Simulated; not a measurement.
# CoCl3 (honeycomb trihalide sheet): Hubbard U and Hund's J by constrained RPA

How strongly is the local Coulomb interaction screened in CoCl3 (honeycomb trihalide sheet)?

Method: non-magnetic PBEsol, then constrained RPA, plane waves, PAW.

### 1. The structure

The cell holds 8 atoms: 2 Co and 6 Cl. Cell: a = 5.691 Å, b = 5.691 Å, c = 29.299 Å, α = 90.0°, β = 90.0°, γ = 120.0°. Vacuum lies along c.

The structure was relaxed with PBEsol. The structure was generated from a model, not taken from a measurement. The runs that relaxed it are not among those shown. The program's search for lower electronic states was switched off, so nothing shows that the state found is the lowest. The default PAW set here is soft_2. Its files were made with PBE. The Coulomb interaction is cut off across the vacuum.

### 2. PBEsol bands and orbital weights

This step: DFT, PBEsol, plane waves, PAW.

File input.yaml:

```yaml
crystal:
  lattice:
    - [4.64664447, -2.32332224, 2.32332224]
    - [-2.32332224, -2.32332224, -4.64664447]
    - [16.91590101, 16.91590101, -16.91590101]
  atoms:
    - { symbol: Co, position: [0.3333333333, 0.6666666667, 0.3199677807] }
    - { symbol: Co, position: [0.6666666667, 0.3333333333, 0.3199677807] }
    - { symbol: Cl, position: [0.3572419695, 0.0, 0.3624162738] }
    - { symbol: Cl, position: [0.0, 0.3572419695, 0.3624162738] }
    - { symbol: Cl, position: [0.6427580305, 0.6427580305, 0.3624162738] }
    - { symbol: Cl, position: [0.6427580305, 0.0, 0.2775192876] }
    - { symbol: Cl, position: [0.0, 0.6427580305, 0.2775192876] }
    - { symbol: Cl, position: [0.3572419695, 0.3572419695, 0.2775192876] }
  periodic: [true, true, false]
kpoints:
  mp_grid: { grid: [6, 6, 1] }
  band_path:
    path:
      - [0.0, 0.0, 0.0]
      - [0.5, 0.0, 0.0]
      - [0.33333333, 0.33333333, 0.0]
      - [0.0, 0.0, 0.0]
    npoints: 10
hamiltonian:
  xc: pbesol
scf:
  occupations: { method: gaussian, width: 0.08 }
  n_extra_bands: 24
  max_iter: 150
  lower_state_search: "off"
output:
  eigenvalues: true
  forces: true
  stress: true
  fatbands: true
  write_density: true
  write_potential: true
  elf: true
  volumetric_format: npy
```

Started as:

```sh
$ dft run input.yaml --threads 8 --pin off --max-ram 14745MiB --backend cpu --events-out ev --progress --plain --runs-dir out
```

Numbers of over 12 decimals in the logs are rounded to 6 here.

The program printed:

```text
Warning: crystal.periodic: the lattice vector that does not repeat stood 1e-7° off the slab's normal, 29.299 Å along it as the deck builds it. The run solves the slab on a vector along the normal, 29.299 Å long, with every atom where it was (on the deck's vector they left 26.81 Å outside them, and the widest stretch free of ions among them is 1.24 Å). A fractional position that the run reports is one of the run's cel [...]
crystal.periodic: the lattice vector that does not repeat stood 1e-7° off the slab's normal, 29.299 Å along it as the deck builds it. The run solves the slab on a vector along the normal, 29.299 Å long, with every atom where it was (on the deck's vector they left 26.81 Å outside them, and the widest stretch free of ions among them is 1.24 Å). A fractional position that the run reports is one of the run's cell, which  [...]
scf.n_extra_bands = 24 over 38 filled bands (N_el = 76.0): the run solves 62 bands
Engine: dft, aarch64-unknown-linux-gnu
Pseudopotentials: kind: paw
Pseudopotential: Co, paw, valence charge 17, recommended cutoff 420 eV (normal), Co.paw
Pseudopotential: Cl, paw, valence charge 7, recommended cutoff 420 eV (normal), Cl.paw
Functional definition: PBEsol
  exchange = pbesol_x
  correlation = pbesol_c
Crystal: 8 atoms, lattice volume = 821.782 Å³
Basis set: ecut = 420 eV, 16153 PW (Γ), exchange–correlation on 80×80×400 points (8 copies of the dense FFT grid, shifted against one another)
Bands: 62, of which v1, the nominal top of the filled ones, is band 38 counted from 1 (37 counted from 0)
Symmetry: 12 space group operations
Space group: P-31m (ITA 162), of the structure as read, at distance tolerance 9.4e-5 Å
k-points: 7 of 36
Non-local potential: Co, projectors of the file, l = 0: 3, l = 1: 2, l = 2: 3, l = 3: 1
Non-local potential: Cl, projectors of the file, l = 0: 2, l = 1: 2, l = 2: 2
PAW form: soft (Blöchl's): semilocal exchange-correlation on the pseudo side does not see the compensation charge
PAW frozen core: Co, regenerated for the run's functional, and the local potential with it (the file was generated under x = pbe(κ = 0.804, μ = 0.219515), c = pbe(β = 0.066725))
PAW frozen core: Cl, regenerated for the run's functional, and the local potential with it (the file was generated under x = pbe(κ = 0.804, μ = 0.219515), c = pbe(β = 0.066725))
PAW one-centre angular grid: Co, 590 points (default); XC on 64 Gauss nodes
PAW one-centre angular grid: Cl, 110 points (default); XC on 64 Gauss nodes
Initial density: superposition of atomic densities (neutral atoms: chi_scale 0, normalization atom), corrected by the library's trained network
Initial wavefunctions: pseudopotential atomic-orbital guess
Functional: x = pbesol(κ = 0.804, μ = 0.123457), c = pbesol(β = 0.046)
SCF iter   1: F=—  HF=-16556.052101 eV  |F-HF|=—  |Δ(HF+E_count)|=         —  Δρ=3.49e-3  dr2=1.88e-1  ethr=1.77e-3  ⟨swp⟩=13.0  Hψ=3286  notcnv=0  defer=67
preconditioner: auto → Resta (q_TF=auto, 1.835 Å⁻¹)  ε∞=1.6  [insulator: Δε(μ)=1.172 eV  Ē_g=12.622 eV  σ=0.080 eV  W_gap=1.00  n_scr=94 (ndim 8)  ℏωp=10.0 eV  f_vac=0.788  D(μ)=0.00/eV (n_scr^D=0)  ε∞_Penn≈1.6  vacuum switching on, ρ_ref=1.2e-2 e/Å³]
SCF iter   2: F=—  HF=-16556.113362 eV  |F-HF|=—  |Δ(HF+E_count)|=   6.13e-2  Δρ=1.15e-2  dr2=8.70e-1  ethr=2.47e-4  ⟨swp⟩=3.0  Hψ=864  notcnv=0  defer=130  recentre
SCF iter   3: F=—  HF=-16556.031998 eV  |F-HF|=—  |Δ(HF+E_count)|=   8.14e-2  Δρ=2.15e-3  dr2=6.45e-2  ethr=2.47e-4  ⟨swp⟩=2.6  Hψ=562  notcnv=0  defer=130
SCF iter   4: F=—  HF=-16556.025236 eV  |F-HF|=—  |Δ(HF+E_count)|=   6.76e-3  Δρ=6.12e-4  dr2=2.70e-3  ethr=8.49e-5  ⟨swp⟩=1.0  Hψ=504  notcnv=0  defer=130
SCF iter   5: F=—  HF=-16556.026409 eV  |F-HF|=—  |Δ(HF+E_count)|=   1.17e-3  Δρ=1.79e-4  dr2=2.90e-4  ethr=3.56e-6  ⟨swp⟩=3.4  Hψ=767  notcnv=0  defer=130
SCF iter   6: F=—  HF=-16556.026348 eV  |F-HF|=—  |Δ(HF+E_count)|=   6.19e-5  Δρ=6.57e-5  dr2=5.28e-5  ethr=3.81e-7  ⟨swp⟩=3.6  Hψ=787  notcnv=0  defer=130
SCF iter   7: F=—  HF=-16556.026218 eV  |F-HF|=—  |Δ(HF+E_count)|=   1.29e-4  Δρ=2.16e-5  dr2=2.59e-6  ethr=6.95e-8  ⟨swp⟩=2.3  Hψ=441  notcnv=0  defer=130
SCF iter   8: F=—  HF=-16556.026219 eV  |F-HF|=—  |Δ(HF+E_count)|=   1.21e-6  Δρ=8.20e-6  dr2=2.92e-7  ethr=3.40e-9  ⟨swp⟩=2.6  Hψ=543  notcnv=0  defer=130
SCF iter   9: F=-16556.026219 eV  HF=-16556.026219 eV  |F-HF|=2.43e-9  |Δ(HF+E_count)|=   7.03e-8  Δρ=1.19e-6  dr2=5.05e-9  ethr=1.32e-10  ⟨swp⟩=34.1  Hψ=5623  notcnv=0
SCF 1 converged in 9 iterations: F = -16556.026219 eV  dr2 = 5.05e-9
  greatest PAW one-centre occupation: 1.000 electrons in one spin orbital (limit 2), on the Co atom at site 1 (counted from 0), in its partial waves of l = 1
NSCF: frozen V_eff on 31 k-points
SCF converged after 9 iterations
Free energy (F): -16556.026219 eV
Harris-Foulkes:  -16556.026219 eV  (|F-HF|=2.43e-9)
Internal energy: -16556.026219 eV  (E = F + TS)
E sigma→0 (E₀):  -16556.026219 eV
Fermi energy:    -5.831769 eV
--- Per-component energies (eV) ---
  E_band       = -1872.874637
  E_kinetic    = 1869.235696
  E_local      = -124444.029198  (includes V_loc(G=0)·N_el)
  E_nonlocal   = 1087.182850
  E_hartree    = 60849.438400
  E_xc         = -948.161950
  E_vxc        = -1133.136136  (∫ρ·V_xc dr)
  E_paw        = -6812.520422  (= ΣΔE_a)
  E_vpaw       = -951.001002  (= ΣTr[D̂ρ^β])
  E_aug_tail   = 0.000726  (compensation charges beyond the density's cutoff)
  E_ewald      = 51841.980248
  E_core_change = 0.847431  (= ΣΔE_core)
  E_smearing   = -0.000000  (= −TS)
  E_closure    = -0.000000  (closes the sum)
  Σ components = -16556.026219   (vs F -16556.026219, Δ=0.00e0)
--- Forces (eV/Å), atoms counted from 1 ---
  atom   1  Co     0.00000000     0.00000000     0.00000000
  atom   2  Co    -0.00000000    -0.00000000    -0.00000000
  atom   3  Cl     0.00267507    -0.00195648     0.00195648
  atom   4  Cl    -0.00195648    -0.00195648    -0.00267507
  atom   5  Cl    -0.00195648     0.00267507     0.00195648
  atom   6  Cl    -0.00267507     0.00195648    -0.00195648
  atom   7  Cl     0.00195648     0.00195648     0.00267507
  atom   8  Cl     0.00195648    -0.00267507    -0.00195648
  max |Σ_I F_I| component: 6.07e-18 eV/Å
--- 2D stress c σ (N/m, compression-positive) ---
       -0.002138       0.001069      -0.001069
        0.001069      -0.002138      -0.001069
       -0.001069      -0.001069      -0.002138
  P = ½ c Tr σ = -0.0032 N/m
--- Band table (eV; the first three rows and the last of 7) ---
  k-point 0: bands = [... 34 lower, -6.9798, -6.8491, -6.6189, -6.6189, -5.2564, -5.2564, -4.8427, -4.8427, ... 20 higher]
  k-point 1: bands = [... 34 lower, -6.9072, -6.7790, -6.6189, -6.5545, -5.2471, -5.2257, -5.0014, -4.8848, ... 20 higher]
  k-point 2: bands = [... 34 lower, -6.9244, -6.7351, -6.6165, -6.4392, -5.2161, -5.1935, -5.1140, -5.0044, ... 20 higher]
  k-point 6: bands = [... 34 lower, -6.7870, -6.7219, -6.5991, -6.5991, -5.2413, -5.1304, -5.1304, -4.8644, ... 20 higher]
  ° read free of the cell's end (the report's vacuum.weakly_bound_levels)
```

Run time: 20 s. Hardware: 8 threads of Arm Neoverse V2, shared host; peak memory 2.4 GiB.

This step gave:

| Quantity | Value |
| --- | --- |
| filled bands | 38 |
| gap | 1.150 eV |
| valence top at | M |
| conduction bottom at | Γ |
| least direct gap | 1.172 eV |

The gap is indirect, with the least direct gap 0.02 eV higher.

Electronic bands along the path, in eV, zero at the Fermi level:

```
  point  band 35  band 36  band 37  band 38  band 39  band 40  band 41  band 42
      Γ    -1.15    -1.02    -0.79    -0.79     0.58     0.58     0.99     0.99
halfway    -1.07    -0.92    -0.79    -0.66     0.60     0.64     0.72     0.89
      M    -1.13    -0.90    -0.78    -0.57     0.60     0.67     0.71     0.81
halfway    -1.04    -0.90    -0.80    -0.63     0.60     0.69     0.70     0.89
      K    -0.96    -0.89    -0.77    -0.77     0.59     0.70     0.70     0.97
halfway    -1.04    -0.91    -0.76    -0.67     0.60     0.66     0.67     0.91
      Γ    -1.15    -1.02    -0.79    -0.79     0.58     0.58     0.99     0.99
```

Of the projections kept (Co 3d, Cl 3p), the largest for each band there; the rest of the weight can lie on other orbitals:

| point | band 35 | band 36 | band 37 | band 38 | band 39 | band 40 | band 41 | band 42 |
| --- | --- | --- | --- | --- | --- | --- | --- | --- |
| Γ | Co 3d 0.75 | Co 3d 0.78 | Co 3d 0.69 | Co 3d 0.69 | Co 3d 0.56 | Co 3d 0.56 | Cl 3p 0.50 | Cl 3p 0.50 |
| M | Co 3d 0.73 | Co 3d 0.80 | Co 3d 0.74 | Co 3d 0.64 | Co 3d 0.56 | Co 3d 0.57 | Co 3d 0.51 | Co 3d 0.52 |
| K | Co 3d 0.62 | Co 3d 0.74 | Co 3d 0.70 | Co 3d 0.70 | Co 3d 0.57 | Co 3d 0.54 | Co 3d 0.54 | Cl 3p 0.50 |
| Γ | Co 3d 0.75 | Co 3d 0.78 | Co 3d 0.69 | Co 3d 0.69 | Co 3d 0.56 | Co 3d 0.56 | Cl 3p 0.50 | Cl 3p 0.50 |

ELF in the ca plane at fractional y = 0.333, with atoms of Co and Cl within 0.2 Å of it. It is the smooth field of the valence electrons, not physical close to the nuclei.

Ten even steps from '0' (0.00) to '9' (0.94), each cell a mean:
```
00000000000000000000000158757986310000000000
00000000000000000000011137888875200000000000
00000000000000000000111212677642000000000000
00000000000000000000112562122100000000000000
00000000000000000000124996210000000000000000
00000000000000000001113785210000000000000000
00000000000000000234542242110000000000000000
00000000000000013578886311110000000000000000
00000000000000025798778620000000000000000000
00000000000000025898558720000000000000000000
00000000000000025799788720000000000000000000
00000000000000013578888411333210000000000000
00000000000000000245664115788752000000000000
00000000000000000001110048988985200000000000
00000000000000000000000158757986310000000000
```
Columns run along c (16.0 Å, from fractional 0.03 to 0.57 of the cell), rows up along a (5.7 Å). Atoms in or near the plane, at fractional coordinates: Co at (0.32, 0.67), Cl at (0.36, 0.00), Cl at (0.28, 0.36).

Valence density in the ca plane at fractional y = 0.333, with atoms of Co and Cl within 0.2 Å of it. It is the smooth field of the valence electrons, not physical close to the nuclei.

Ten steps, logarithmic in the rise over the least value, from '0' (0 e/Å³) to '9' (36 e/Å³), each cell a mean:
```
00000000000000000000000012323310000000000000
00000000000000000000000012333210000000000000
00000000000000000000001222221100000000000000
00000000000000000000013674210000000000000000
00000000000000000000015996210000000000000000
00000000000000000000014885200000000000000000
00000000000000000001112453100000000000000000
00000000000000000012222111000000000000000000
00000000000000000023333100000000000000000000
00000000000000000123233200000000000000000000
00000000000000000023333100000000000000000000
00000000000000000012332100000000000000000000
00000000000000000001111001121100000000000000
00000000000000000000000012333210000000000000
00000000000000000000000012323310000000000000
```
Columns run along c (16.0 Å, from fractional 0.03 to 0.57 of the cell), rows up along a (5.7 Å). Atoms in or near the plane, at fractional coordinates: Co at (0.32, 0.67), Cl at (0.36, 0.00), Cl at (0.28, 0.36).

### 3. Constrained RPA: Co eg, bands c1 to c4, 6×6×1 mesh, medium accuracy

Constrained RPA screens the interaction with every transition except those inside the target bands, which a later many-body model would treat itself.

This step: constrained RPA on PBEsol, plane waves, PAW.

input.yaml, the sections that differ from step 2:

```yaml
kpoints:
  mp_grid: { grid: [6, 6, 1] }
output:
  crpa:
    kmesh: [6, 6, 1]
    target_bands: [c1, c4]
    projections: [{ species: Co, l: d, shell: 3, orbitals: [dz2, dx2-y2] }]
  local_orbitals:
    kmesh: [12, 12, 1]
    orbitals: [{ species: Co, l: d, shell: 3, orbitals: [dz2, dx2-y2] }]
    window: { bands: [c1, c4] }
    seedname: lo
# crystal, hamiltonian, scf: as in step 2
```

The program printed:

```text
[...]
Crystal: 8 atoms, lattice volume = 821.782 Å³
Basis set: ecut = 420 eV, 16153 PW (Γ)
Bands: 62, of which v1, the nominal top of the filled ones, is band 38 counted from 1 (37 counted from 0)
Symmetry: 12 space group operations
[...]
k-points: 7 of 36
[...]
SCF iter   1: F=—  HF=-16556.052087 eV  |F-HF|=—  |Δ(HF+E_count)|=         —  Δρ=3.49e-3  dr2=1.88e-1  ethr=1.77e-3  ⟨swp⟩=13.0  Hψ=3286  notcnv=0  defer=67
[...]
SCF iter   9: F=-16556.026342 eV  HF=-16556.026342 eV  |F-HF|=2.12e-9  |Δ(HF+E_count)|=   2.32e-9  Δρ=1.21e-6  dr2=5.32e-9  ethr=1.32e-10  ⟨swp⟩=24.1  Hψ=3489  notcnv=0
SCF 1 converged in 9 iterations: F = -16556.026342 eV  dr2 = 5.32e-9
[...]
NSCF: frozen V_eff on 22 k-points
[...]
cRPA screening: q 1/36
cRPA screening: q 2/36
cRPA screening: q 6/36 (q-point 3)
cRPA screening: q 10/36 (q-point 4)
cRPA screening: q 12/36 (q-point 8)
cRPA screening: q 14/36 (q-point 9)
cRPA screening: q 18/36 (q-point 10)
cRPA screening: q 22/36 (q-point 11)
cRPA screening: q 26/36 (q-point 12)
cRPA screening: q 28/36 (q-point 15)
cRPA screening: q 30/36 (q-point 16)
cRPA screening: q 34/36 (q-point 17)
cRPA screening: q 36/36 (q-point 22)
SCF converged after 9 iterations
Free energy (F): -16556.026342 eV
[...]
Internal energy: -16556.026342 eV  (E = F + TS)
E sigma→0 (E₀):  -16556.026342 eV
Fermi energy:    -5.831729 eV
[...]
--- Band table (eV; the first three rows and the last of 7) ---
  k-point 0: bands = [... 34 lower, -6.9797, -6.8490, -6.6189, -6.6189, -5.2563, -5.2563, -4.8426, -4.8426, ... 20 higher]
  k-point 1: bands = [... 34 lower, -6.9072, -6.7790, -6.6188, -6.5544, -5.2470, -5.2256, -5.0013, -4.8848, ... 20 higher]
  k-point 2: bands = [... 34 lower, -6.9244, -6.7350, -6.6165, -6.4392, -5.2160, -5.1934, -5.1140, -5.0044, ... 20 higher]
  k-point 6: bands = [... 34 lower, -6.7870, -6.7219, -6.5990, -6.5990, -5.2413, -5.1304, -5.1304, -4.8644, ... 20 higher]
  ° read free of the cell's end (the report's vacuum.weakly_bound_levels)
  °? not known for the slab's own: over its row's bound_up_to_ev there, or no deeper under its free states than its continued_xc_part_ev in size
--- cRPA (band scheme, projected local orbitals): target bands 39..42 (1-based), 4 Wannier function(s), 6×6×1 mesh, 84 bands' worth read of 89 solved, ecut_chi 136.0 eV, v(q+G=0) probe_charge, pair densities all_electron ---
  χ-basis size per q: N_G = 2928..2995
  window electrons = 0.0000, filled by tetrahedron_uncorrected; constrained ε̄⁻¹(q = 0, 0) head = 0.646021; min gauge Gram eig = 0.4581
  Kanamori averages over each shell's own Wannier functions (sites counted from 0, functions from 1):
  Each shell's averages of U are screened by what lies outside the whole window alone: parameters of one model of all the shells.
    Site 0, 3D, 2 of 5 d orbitals (Wannier functions 1, 2; wannier90's mr 1, 4):
      screened: U = 2.8121 eV, U' = 2.1322 eV, J = 0.3399 eV
      screened, to within: U = 6.7e-3 eV, U' = 6.7e-3 eV, J = 5.1e-4 eV
      bare: V = 13.3579 eV, V' = 12.2013 eV, J = 0.5783 eV
    Site 1, 3D, 2 of 5 d orbitals (Wannier functions 3, 4; wannier90's mr 1, 4):
      screened: U = 2.8121 eV, U' = 2.1322 eV, J = 0.3399 eV
      screened, to within: U = 6.7e-3 eV, U' = 6.7e-3 eV, J = 5.1e-4 eV
      bare: V = 13.3579 eV, V' = 12.2013 eV, J = 0.5783 eV
  Hermiticity witness max|P − P†| over intra, direct and exchange elements: 7.11e-15 eV (screened), 1.78e-15 eV (bare)
  Reality witness max|Im| over intra, direct and exchange elements: 1.19e-16 eV (screened), 3.22e-16 eV (bare)
```

Wall time 11 min (8 threads); peak memory 6.9 GiB; 86 min of CPU time.

Numbers from this step:

| Quantity | Value |
| --- | --- |
| U | 2.812 eV |
| U prime (inter-orbital) | 2.132 eV |
| J | 0.3399 eV |
| bare V | 13.36 eV |
| bare J | 0.5783 eV |
| stated bound on U | 0.006653 eV |
| U over bare V | 0.2105 |
| electrons in the window | 0 |
| head of the constrained inverse dielectric matrix | 0.6460 |
| least eigenvalue of the projection's overlap | 0.4581 |
| target functions | 4 |
| bands in the sums | 84 |
| r.m.s. miss of the model bands | 9.76e-7 eV |
| width of the target bands | 0.4137 eV |
| weight of the projected orbitals in the window | 0.5346 |

On the Co eg shell, screening brings the on-site interaction from 13.4 eV down to U = 2.81 eV.

Kanamori averages over each shell's functions. Crpa shells, by row:

| site | element | shell | orbitals | U (eV) | U' (eV) | J (eV) | bare V (eV) | bare V' (eV) | bare J (eV) | bound on U (eV) |
| --- | --- | --- | --- | --- | --- | --- | --- | --- | --- | --- |
| 1 | Co | 3D | 2 | 2.812 | 2.132 | 0.3399 | 13.36 | 12.2 | 0.5783 | 0.006653 |
| 2 | Co | 3D | 2 | 2.812 | 2.132 | 0.3399 | 13.36 | 12.2 | 0.5783 | 0.006653 |

Density-density elements U_iijj, eV. U matrix, by row:

```csv
orbital,Co1 dz2,Co1 dx2-y2,Co2 dz2,Co2 dx2-y2
Co1 dz2,2.812,2.132,1.543,1.533
Co1 dx2-y2,2.132,2.812,1.533,1.442
Co2 dz2,1.543,1.533,2.812,2.132
Co2 dx2-y2,1.533,1.442,2.132,2.812
```

Exchange elements U_ijji, eV. J matrix, by row:

| orbital | Co1 dz2 | Co1 dx2-y2 | Co2 dz2 | Co2 dx2-y2 |
| --- | --- | --- | --- | --- |
| Co1 dz2 | - | 0.34 | 0.014 | 0.019 |
| Co1 dx2-y2 | 0.34 | - | 0.019 | 0.012 |
| Co2 dz2 | 0.014 | 0.019 | - | 0.34 |
| Co2 dx2-y2 | 0.019 | 0.012 | 0.34 | - |

Projected local orbitals of the target window. Electronic bands along the path, in eV, zero at the Fermi level; # counts the bands kept:

```csv
point,#1,#2,#3,#4
Γ,0.58,0.58,0.99,0.99
halfway,0.60,0.64,0.72,0.89
M,0.60,0.67,0.71,0.81
halfway,0.60,0.69,0.70,0.89
K,0.59,0.70,0.70,0.97
halfway,0.60,0.66,0.67,0.91
Γ,0.58,0.58,0.99,0.99
```

The same for Kohn-Sham, solved directly:

```csv
point,#1,#2,#3,#4
Γ,0.58,0.58,0.99,0.99
M,0.60,0.67,0.71,0.81
K,0.59,0.70,0.70,0.97
Γ,0.58,0.58,0.99,0.99
```

The first set of electronic bands as a text plot (rows in eV):

```
    1.0 |*****                                               ****
    1.0 | **  **                        *****              *****
    0.9 |                            ***                 **
    0.9 |   **  **                           **       ***
    0.9 |                           *          ***  **
    0.9 |         **               *              **       **
    0.9 |                         *
    0.9 |     **    **
    0.8 |                       **
    0.8 |                      *
    0.8 |             **    ***                          **
    0.8 |       **        **
    0.8 |               **
    0.8 |
    0.7 |                 **                          ***
    0.7 |         **  **    **               **
    0.7 |           **        ***************  ***
    0.7 |                       *****      **     **
    0.7 |                   ****             **     **
    0.7 |           **    **
    0.6 |         **  ****                     *****  ***
    0.6 |       **    ****                        **
    0.6 |     **  ****    ************       *****  **   **
    0.6 |*********                    *******         ***********
         Γ                   M           K                      Γ
```

Onsite levels, by row:

```csv
orbital,level less Fermi level (eV)
Co1 dz2,0.718
Co1 dx2-y2,0.718
Co2 dz2,0.718
Co2 dx2-y2,0.718
```

Largest distinct elements between sites. Hoppings, by row:

```
      from          to     cell  distance (Å)   t (eV)
Co1 dx2-y2  Co2 dx2-y2   -1 0 0         3.286   0.0713
Co2 dx2-y2  Co1 dx2-y2  -1 -1 0         6.571   0.0577
   Co2 dz2     Co1 dz2    0 0 0         3.286    0.055
   Co2 dz2     Co1 dz2   1 -1 0         6.571   0.0417
   Co1 dz2  Co2 dx2-y2    0 1 0         3.286   0.0282
Co1 dx2-y2     Co2 dz2   -1 1 0         6.571  -0.0277
Co2 dx2-y2  Co1 dx2-y2    0 0 0         3.286   0.0225
Co1 dx2-y2     Co1 dz2  -1 -1 0         5.691   0.0142
Co2 dx2-y2  Co2 dx2-y2  -2 -1 0         9.857   0.0138
   Co1 dz2     Co1 dz2   0 -1 0         5.691   0.0115
   Co1 dz2     Co1 dz2    1 2 0         9.857   0.0099
Co2 dx2-y2  Co1 dx2-y2    1 1 0         6.571   0.0097
```

(Part 1 of 2 ends here.)

[Paths, hosts, dates, memory and timing lines, banners, echoed tables and standing remarks are left out of the program output.]

[Logs are printed without paths, hosts, clocks, repeated set-up lines and the standing remarks that a program may print on its own settings, such as how far it seeks lower states.]

[Runs of the session that timed out or met a known fault of the program may be left out.]

[Hosts, paths, dates, database ids (printed as entryN), source tags and the programs' standing remarks are cut or masked in the printed files.]
